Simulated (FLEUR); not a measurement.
# Nickel: cost and accuracy of the functional, part 3 of 4

Two starts of Nickel are run at each set of the functional. What moves?

FLEUR MaX-R8.1; several functionals; all-electron FLAPW, Dirac cores, scalar-relativistic bands.

So far, magnetization (μB): step 2 (rung 1 (LDA (VWN)), start ferro +, LDA LAPW, FLEUR) 0.566; step 4 (PBE LAPW) 0.603; step 6 (PBEsol LAPW) 0.599; step 8 (revPBE LAPW) 0.614.

**9. Set 4 (revPBE), start antiferro q=(0,1/2,1/2) +-**

Level of this step: revPBE; all-electron FLAPW, Dirac cores, scalar-relativistic bands (FLEUR).

The k list default-1 (kpts.xml, not shown) is a Γ-centred 14×7×14 mesh.

The input, inp.xml:

```
<?xml version="1.0" encoding="UTF-8" standalone="no"?>
<fleurInput fleurInputVersion="0.39">
   <comment>
      Ni
   </comment>
   <calculationSetup>
      <cutoffs Kmax="3.6" Gmax="10.8" GmaxXC="10.8" numbands="0"/>
      <scfLoop itmax="90" minDistance="0.00002" maxIterBroyd="15" imix="Anderson" alpha="0.05" precondParam="0.0" spinf="2.0" sdNocoIR="T"/>
      <coreElectrons ctail="T" frcor="F" kcrel="0" coretail_lmax="0"/>
      <xcFunctional name="rpbe" relativisticCorrections="F"/>
      <magnetism jspins="2"/>
      <soc l_soc="F" theta="0.0" phi="0.0" spav="F"/>
      <expertModes spex="0" secvar="F"/>
      <geometryOptimization l_f="F" forcealpha="1.0" forcemix="BFGS" epsdisp="0.00001" epsforce="0.00001"/>
      <ldaU l_linMix="F" mixParam="0.05" spinf="1.0"/>
   </calculationSetup>
   <cell>
      <bzIntegration valenceElectrons="36.0" mode="hist" fermiSmearingEnergy="0.00183747">
         <kPointListSelection listName="default-1"/>
         <xi:include xmlns:xi="http://www.w3.org/2001/XInclude" href="kpts.xml"> </xi:include>
      </bzIntegration>
      <xi:include xmlns:xi="http://www.w3.org/2001/XInclude" href="sym.xml"> </xi:include>
      <bulkLattice scale="1.0">
         <bravaisMatrix>
            <row-1>    0.0000000000000000     3.3295745993471009     3.3295745993471009</row-1>
            <row-2>    6.6591491986942017     0.0000000000000000     6.6591491986942017</row-2>
            <row-3>    6.6591491986942017     3.3295745993471009     3.3295745993471009</row-3>
         </bravaisMatrix>
      </bulkLattice>
   </cell>
   <atomSpecies>
      <species name="Nickel (Ni1.000" element="Ni" atomicNumber="28">
         <mtSphere radius="2.3" gridPoints="761" logIncrement="0.016"/>
         <atomicCutoffs lmax="8" lnonsphr="6"/>
         <electronConfig flipSpins="F">
            <coreConfig>(1s1/2) (2s1/2) (2p1/2) (2p3/2)</coreConfig>
            <valenceConfig>(3s1/2) (3p1/2) (3p3/2) (4s1/2) (3d3/2) (3d5/2)</valenceConfig>
            <stateOccupation state="(3d3/2)" spinUp="1.6" spinDown="1.6"/>
            <stateOccupation state="(3d5/2)" spinUp="2.9" spinDown="1.9"/>
         </electronConfig>
         <energyParameters s="4" p="4" d="3" f="4"/>
         <lo type="SCLO" l="0" n="3" eDeriv="0"/>
         <lo type="SCLO" l="1" n="3" eDeriv="0"/>
      </species>
      <species name="Nickel (Ni-1.000" element="Ni" atomicNumber="28">
         <mtSphere radius="2.3" gridPoints="761" logIncrement="0.016"/>
         <atomicCutoffs lmax="8" lnonsphr="6"/>
         <electronConfig flipSpins="F">
            <coreConfig>(1s1/2) (2s1/2) (2p1/2) (2p3/2)</coreConfig>
            <valenceConfig>(3s1/2) (3p1/2) (3p3/2) (4s1/2) (3d3/2) (3d5/2)</valenceConfig>
            <stateOccupation state="(3d3/2)" spinUp="1.6" spinDown="1.6"/>
            <stateOccupation state="(3d5/2)" spinUp="1.9" spinDown="2.9"/>
         </electronConfig>
         <energyParameters s="4" p="4" d="3" f="4"/>
         <lo type="SCLO" l="0" n="3" eDeriv="0"/>
         <lo type="SCLO" l="1" n="3" eDeriv="0"/>
      </species>
   </atomSpecies>
   <atomGroups>
      <atomGroup species="Nickel (Ni1.000">
         <relPos label="                   1">.0000000000 .0000000000 .0000000000</relPos>
         <force calculate="T" relaxXYZ="TTT"/>
      </atomGroup>
      <atomGroup species="Nickel (Ni-1.000">
         <relPos label="                   2">.0000000000 1.000/2.000 .0000000000</relPos>
         <force calculate="T" relaxXYZ="TTT"/>
      </atomGroup>
   </atomGroups>
   <output dos="F" band="F" slice="F">
      <bandDOS minEnergy="-.5*Htr" maxEnergy="0.5*Htr" sigma="0.015" storeEVData="T"/>
      <plotting iplot="0" polar="F">
         <plot TwoD="T" vec1="  1.0  0.0  0.0" vec2="  0.0  1.0  0.0" vec3="  0.0  0.0  1.0" zero="  0.0  0.0  0.0" file="plot"/>
      </plotting>
      <moessbauerParams electricFieldGradient="F" isomerShift="F" coreHyperfine="F" valenceHyperfine="F"/>
   </output>
</fleurInput>
```

The input, crystal.txt:

```
Ni
&input film=F cartesian=F /
0.00000000000  1.76193500000  1.76193500000
3.52387000000  0.00000000000  3.52387000000
3.52387000000  1.76193500000  1.76193500000
1.8897261246
1.0 1.0 1.0

2
28 0.00000000000  0.00000000000  0.00000000000 : 1.000
28 0.00000000000  0.50000000000  0.00000000000 : -1.000

&kpt div1=14 div2=7 div3=14 gamma=T /
```

The run is started by

```console
OMP_NUM_THREADS=1 inpgen -f crystal.txt > inpgen.log  # inp.xml is then edited as shown
OMP_NUM_THREADS=1 mpirun -n 4 fleur_MPI > fleur.log
```

Output:

```text
[banner, memory and clock lines left out]
Welcome to FLEUR        (www.flapw.de)
      MaX-Release 8.1          (www.max-centre.eu)

 ========== k-point set info ==========
 Selected k-point list: default-1
 k-point list type: mesh
 14 x 7 x 14
 Number of k points: 372

 [... set-up left out ...]
 Iteration:     1   Distance:      19.16596505 me/bohr^3
 Iteration:     2   Distance:      18.59146432 me/bohr^3
 Iteration:     3   Distance:      11.85595205 me/bohr^3
 Iteration:     4   Distance:       4.27344544 me/bohr^3
 Iteration:     5   Distance:       3.24285130 me/bohr^3
[...]
<sumOfEigenvalues value="    -1744.8889375304">
               <coreElectrons value="-1711.5516283567"/>
               <valenceElectrons value="-33.3373091736"/>
            </sumOfEigenvalues>
         [... left out ...]
            <freeEnergy value="-3041.9221014100"/>
            <extrapolationTo0K value="-3041.9210429054"/>
         </totalEnergy>
         <densityConvergence units="me/bohr^3">
            <chargeDensity spin="1" distance="0.0000052273"/>
            <chargeDensity spin="2" distance="0.0000047233"/>
            <overallChargeDensity distance="0.0000081235"/>
            <spinDensity distance="0.0000057687"/>
         </densityConvergence>
      </iteration>
```

Run time: 2.7 min. Hardware: 4 MPI ranks of Intel Xeon Platinum 8259CL at 2.50GHz (Skylake/Cascade Lake), shared host; peak memory 0.31 GiB.

Read from the output:

- free energy: -82774.9172 eV
- program's band gap on this mesh (in a metal only a level spacing): 1.14e-4 eV
- final state: weak moments in the typed pattern, under 0.15 μB

This start lies +51.8 meV a seeded atom from the first, a change of +4.3 meV since set 3; its moments have collapsed.

**10. Set 5 (Wu-Cohen GGA), start ferro +**

The k list default-1 (kpts.xml, not shown) is a Γ-centred 14×14×14 mesh.

Changes to inp.xml since step 9:

```diff
@@ -9,3 +9,3 @@
       <coreElectrons ctail="T" frcor="F" kcrel="0" coretail_lmax="0"/>
-      <xcFunctional name="rpbe" relativisticCorrections="F"/>
+      <xcFunctional name="wc" relativisticCorrections="F"/>
       <magnetism jspins="2"/>
@@ -17,3 +17,3 @@
    <cell>
-      <bzIntegration valenceElectrons="36.0" mode="hist" fermiSmearingEnergy="0.00183747">
+      <bzIntegration valenceElectrons="18.0" mode="hist" fermiSmearingEnergy="0.00183747">
          <kPointListSelection listName="default-1"/>
@@ -25,4 +25,4 @@
             <row-1>    0.0000000000000000     3.3295745993471009     3.3295745993471009</row-1>
-            <row-2>    6.6591491986942017     0.0000000000000000     6.6591491986942017</row-2>
-            <row-3>    6.6591491986942017     3.3295745993471009     3.3295745993471009</row-3>
+            <row-2>    3.3295745993471009     0.0000000000000000     3.3295745993471009</row-2>
+            <row-3>    3.3295745993471009     3.3295745993471009     0.0000000000000000</row-3>
          </bravaisMatrix>
@@ -44,15 +44,2 @@
       </species>
-      <species name="Nickel (Ni-1.000" element="Ni" atomicNumber="28">
-         <mtSphere radius="2.3" gridPoints="761" logIncrement="0.016"/>
-         <atomicCutoffs lmax="8" lnonsphr="6"/>
-         <electronConfig flipSpins="F">
-            <coreConfig>(1s1/2) (2s1/2) (2p1/2) (2p3/2)</coreConfig>
-            <valenceConfig>(3s1/2) (3p1/2) (3p3/2) (4s1/2) (3d3/2) (3d5/2)</valenceConfig>
-            <stateOccupation state="(3d3/2)" spinUp="1.6" spinDown="1.6"/>
-            <stateOccupation state="(3d5/2)" spinUp="1.9" spinDown="2.9"/>
-         </electronConfig>
-         <energyParameters s="4" p="4" d="3" f="4"/>
-         <lo type="SCLO" l="0" n="3" eDeriv="0"/>
-         <lo type="SCLO" l="1" n="3" eDeriv="0"/>
-      </species>
    </atomSpecies>
@@ -61,6 +48,2 @@
          <relPos label="                   1">.0000000000 .0000000000 .0000000000</relPos>
-         <force calculate="T" relaxXYZ="TTT"/>
-      </atomGroup>
-      <atomGroup species="Nickel (Ni-1.000">
-         <relPos label="                   2">.0000000000 1.000/2.000 .0000000000</relPos>
          <force calculate="T" relaxXYZ="TTT"/>
```

The input, crystal.txt:

```
Ni
&input film=F cartesian=F /
0.00000000000  1.76193500000  1.76193500000
1.76193500000  0.00000000000  1.76193500000
1.76193500000  1.76193500000  0.00000000000
1.8897261246
1.0 1.0 1.0

1
28 0.00000000000  0.00000000000  0.00000000000 : 1.000

&kpt div1=14 div2=14 div3=14 gamma=T /
```

Output:

```text
[banner, memory and clock lines left out]
Welcome to FLEUR        (www.flapw.de)
      MaX-Release 8.1          (www.max-centre.eu)

 ========== k-point set info ==========
 Selected k-point list: default-1
 k-point list type: mesh
 14 x 14 x 14
 Number of k points: 104

 [... set-up left out ...]
 Iteration:     1   Distance:       8.58122017 me/bohr^3
 Iteration:     2   Distance:       8.19427534 me/bohr^3
 Iteration:     3   Distance:       5.21247612 me/bohr^3
 Iteration:     4   Distance:       1.83251320 me/bohr^3
 Iteration:     5   Distance:       2.08836213 me/bohr^3
[...]
<sumOfEigenvalues value="     -872.4358315176">
               <coreElectrons value="-855.6304940878"/>
               <valenceElectrons value="-16.8053374298"/>
            </sumOfEigenvalues>
         [... left out ...]
            <freeEnergy value="-1520.4188532118"/>
            <extrapolationTo0K value="-1520.4185597215"/>
         </totalEnergy>
         <densityConvergence units="me/bohr^3">
            <chargeDensity spin="1" distance="0.0000116333"/>
            <chargeDensity spin="2" distance="0.0000115398"/>
            <overallChargeDensity distance="0.0000142762"/>
            <spinDensity distance="0.0000182537"/>
         </densityConvergence>
      </iteration>
```

Wall time 10 s (4 MPI ranks); peak memory 0.2 GiB.

This step gave:

* free energy: -41372.7047 eV
* program's band gap on this mesh (in a metal only a level spacing): 0.01757 eV
* magnetization: 0.5886 μB
* final state: ferromagnetic
* largest moment: 0.6149 μB

The largest moment moves by -0.03 μB from set 4, at 0.93 times its CPU time.

**11. Set 5 (Wu-Cohen GGA), start antiferro q=(0,1/2,1/2) +-**

The k list default-1 (kpts.xml, not shown) is a Γ-centred 14×7×14 mesh.

Changes to inp.xml since step 10:

```diff
@@ -17,3 +17,3 @@
    <cell>
-      <bzIntegration valenceElectrons="18.0" mode="hist" fermiSmearingEnergy="0.00183747">
+      <bzIntegration valenceElectrons="36.0" mode="hist" fermiSmearingEnergy="0.00183747">
          <kPointListSelection listName="default-1"/>
@@ -25,4 +25,4 @@
             <row-1>    0.0000000000000000     3.3295745993471009     3.3295745993471009</row-1>
-            <row-2>    3.3295745993471009     0.0000000000000000     3.3295745993471009</row-2>
-            <row-3>    3.3295745993471009     3.3295745993471009     0.0000000000000000</row-3>
+            <row-2>    6.6591491986942017     0.0000000000000000     6.6591491986942017</row-2>
+            <row-3>    6.6591491986942017     3.3295745993471009     3.3295745993471009</row-3>
          </bravaisMatrix>
@@ -44,2 +44,15 @@
       </species>
+      <species name="Nickel (Ni-1.000" element="Ni" atomicNumber="28">
+         <mtSphere radius="2.3" gridPoints="761" logIncrement="0.016"/>
+         <atomicCutoffs lmax="8" lnonsphr="6"/>
+         <electronConfig flipSpins="F">
+            <coreConfig>(1s1/2) (2s1/2) (2p1/2) (2p3/2)</coreConfig>
+            <valenceConfig>(3s1/2) (3p1/2) (3p3/2) (4s1/2) (3d3/2) (3d5/2)</valenceConfig>
+            <stateOccupation state="(3d3/2)" spinUp="1.6" spinDown="1.6"/>
+            <stateOccupation state="(3d5/2)" spinUp="1.9" spinDown="2.9"/>
+         </electronConfig>
+         <energyParameters s="4" p="4" d="3" f="4"/>
+         <lo type="SCLO" l="0" n="3" eDeriv="0"/>
+         <lo type="SCLO" l="1" n="3" eDeriv="0"/>
+      </species>
    </atomSpecies>
@@ -48,2 +61,6 @@
          <relPos label="                   1">.0000000000 .0000000000 .0000000000</relPos>
+         <force calculate="T" relaxXYZ="TTT"/>
+      </atomGroup>
+      <atomGroup species="Nickel (Ni-1.000">
+         <relPos label="                   2">.0000000000 1.000/2.000 .0000000000</relPos>
          <force calculate="T" relaxXYZ="TTT"/>
```

The input, crystal.txt:

```
Ni
&input film=F cartesian=F /
0.00000000000  1.76193500000  1.76193500000
3.52387000000  0.00000000000  3.52387000000
3.52387000000  1.76193500000  1.76193500000
1.8897261246
1.0 1.0 1.0

2
28 0.00000000000  0.00000000000  0.00000000000 : 1.000
28 0.00000000000  0.50000000000  0.00000000000 : -1.000

&kpt div1=14 div2=7 div3=14 gamma=T /
```

Output:

```text
[banner, memory and clock lines left out]
Welcome to FLEUR        (www.flapw.de)
      MaX-Release 8.1          (www.max-centre.eu)

 ========== k-point set info ==========
 Selected k-point list: default-1
 k-point list type: mesh
 14 x 7 x 14
 Number of k points: 372

 [... set-up left out ...]
 Iteration:     1   Distance:      19.67693736 me/bohr^3
 Iteration:     2   Distance:      19.08382398 me/bohr^3
 Iteration:     3   Distance:      10.25852325 me/bohr^3
 Iteration:     4   Distance:       4.18560468 me/bohr^3
 Iteration:     5   Distance:       3.34320745 me/bohr^3
[...]
<sumOfEigenvalues value="    -1744.8542615097">
               <coreElectrons value="-1711.2603100878"/>
               <valenceElectrons value="-33.5939514219"/>
            </sumOfEigenvalues>
         [... left out ...]
            <freeEnergy value="-3040.8343399589"/>
            <extrapolationTo0K value="-3040.8331980858"/>
         </totalEnergy>
         <densityConvergence units="me/bohr^3">
            <chargeDensity spin="1" distance="0.0003513458"/>
            <chargeDensity spin="2" distance="0.0003542936"/>
            <overallChargeDensity distance="0.0004282225"/>
            <spinDensity distance="0.0005608574"/>
         </densityConvergence>
      </iteration>
```

Elapsed: 5.9 min, on 4 MPI ranks; peak memory 0.31 GiB.

The run stopped without converging, so none of its numbers is a property of the system.

After 90 cycles the density distance stands at 5.6e-4 me/bohr³, above the threshold of 2e-05.

**12. Set 6 (PW91), start ferro +**

The k list default-1 (kpts.xml, not shown) is a Γ-centred 14×14×14 mesh.

Changes to inp.xml since step 11:

```diff
@@ -9,3 +9,3 @@
       <coreElectrons ctail="T" frcor="F" kcrel="0" coretail_lmax="0"/>
-      <xcFunctional name="wc" relativisticCorrections="F"/>
+      <xcFunctional name="pw91" relativisticCorrections="F"/>
       <magnetism jspins="2"/>
@@ -17,3 +17,3 @@
    <cell>
-      <bzIntegration valenceElectrons="36.0" mode="hist" fermiSmearingEnergy="0.00183747">
+      <bzIntegration valenceElectrons="18.0" mode="hist" fermiSmearingEnergy="0.00183747">
          <kPointListSelection listName="default-1"/>
@@ -25,4 +25,4 @@
             <row-1>    0.0000000000000000     3.3295745993471009     3.3295745993471009</row-1>
-            <row-2>    6.6591491986942017     0.0000000000000000     6.6591491986942017</row-2>
-            <row-3>    6.6591491986942017     3.3295745993471009     3.3295745993471009</row-3>
+            <row-2>    3.3295745993471009     0.0000000000000000     3.3295745993471009</row-2>
+            <row-3>    3.3295745993471009     3.3295745993471009     0.0000000000000000</row-3>
          </bravaisMatrix>
@@ -44,15 +44,2 @@
       </species>
-      <species name="Nickel (Ni-1.000" element="Ni" atomicNumber="28">
-         <mtSphere radius="2.3" gridPoints="761" logIncrement="0.016"/>
-         <atomicCutoffs lmax="8" lnonsphr="6"/>
-         <electronConfig flipSpins="F">
-            <coreConfig>(1s1/2) (2s1/2) (2p1/2) (2p3/2)</coreConfig>
-            <valenceConfig>(3s1/2) (3p1/2) (3p3/2) (4s1/2) (3d3/2) (3d5/2)</valenceConfig>
-            <stateOccupation state="(3d3/2)" spinUp="1.6" spinDown="1.6"/>
-            <stateOccupation state="(3d5/2)" spinUp="1.9" spinDown="2.9"/>
-         </electronConfig>
-         <energyParameters s="4" p="4" d="3" f="4"/>
-         <lo type="SCLO" l="0" n="3" eDeriv="0"/>
-         <lo type="SCLO" l="1" n="3" eDeriv="0"/>
-      </species>
    </atomSpecies>
@@ -61,6 +48,2 @@
          <relPos label="                   1">.0000000000 .0000000000 .0000000000</relPos>
-         <force calculate="T" relaxXYZ="TTT"/>
-      </atomGroup>
-      <atomGroup species="Nickel (Ni-1.000">
-         <relPos label="                   2">.0000000000 1.000/2.000 .0000000000</relPos>
          <force calculate="T" relaxXYZ="TTT"/>
```

The input, crystal.txt:

```
Ni
&input film=F cartesian=F /
0.00000000000  1.76193500000  1.76193500000
1.76193500000  0.00000000000  1.76193500000
1.76193500000  1.76193500000  0.00000000000
1.8897261246
1.0 1.0 1.0

1
28 0.00000000000  0.00000000000  0.00000000000 : 1.000

&kpt div1=14 div2=14 div3=14 gamma=T /
```

Output:

```text
[banner, memory and clock lines left out]
Welcome to FLEUR        (www.flapw.de)
      MaX-Release 8.1          (www.max-centre.eu)

 ========== k-point set info ==========
 Selected k-point list: default-1
 k-point list type: mesh
 14 x 14 x 14
 Number of k points: 104

 [... set-up left out ...]
 Iteration:     1   Distance:       8.87830485 me/bohr^3
 Iteration:     2   Distance:       8.43553922 me/bohr^3
 Iteration:     3   Distance:       6.15299181 me/bohr^3
 Iteration:     4   Distance:       1.79913891 me/bohr^3
 Iteration:     5   Distance:       1.97280167 me/bohr^3
[...]
<sumOfEigenvalues value="     -872.7334089963">
               <coreElectrons value="-855.9811614008"/>
               <valenceElectrons value="-16.7522475955"/>
            </sumOfEigenvalues>
         [... left out ...]
            <freeEnergy value="-1521.2171754688"/>
            <extrapolationTo0K value="-1521.2168850500"/>
         </totalEnergy>
         <densityConvergence units="me/bohr^3">
            <chargeDensity spin="1" distance="0.0000066415"/>
            <chargeDensity spin="2" distance="0.0000069484"/>
            <overallChargeDensity distance="0.0000097946"/>
            <spinDensity distance="0.0000094257"/>
         </densityConvergence>
      </iteration>
```

Wall time 13 s (4 MPI ranks); peak memory 0.21 GiB; 51 s of CPU time.

This step gave:

* free energy: -41394.4281 eV
* program's band gap on this mesh (in a metal only a level spacing): 0.003128 eV
* magnetization: 0.5885 μB
* final state: ferromagnetic
* largest moment: 0.6160 μB

The largest moment is that of set 5, at 1.3 times its CPU time.

(Part 3 of 4 ends here.)

[Logs and program files are shortened in this print: banners, set-up blocks, solver, clock and traceback lines can be left out without a mark of their own.]

[Logs are printed without paths, hosts, clocks, repeated set-up lines and the standing remarks that a program may print on its own settings, such as how far it seeks lower states.]

[Hosts, paths, dates, database ids (printed as entryN), source tags and the programs' standing remarks are cut or masked in the printed files.]

[Where a cell is said to come from a database of computed structures, the database is the Materials Project.]
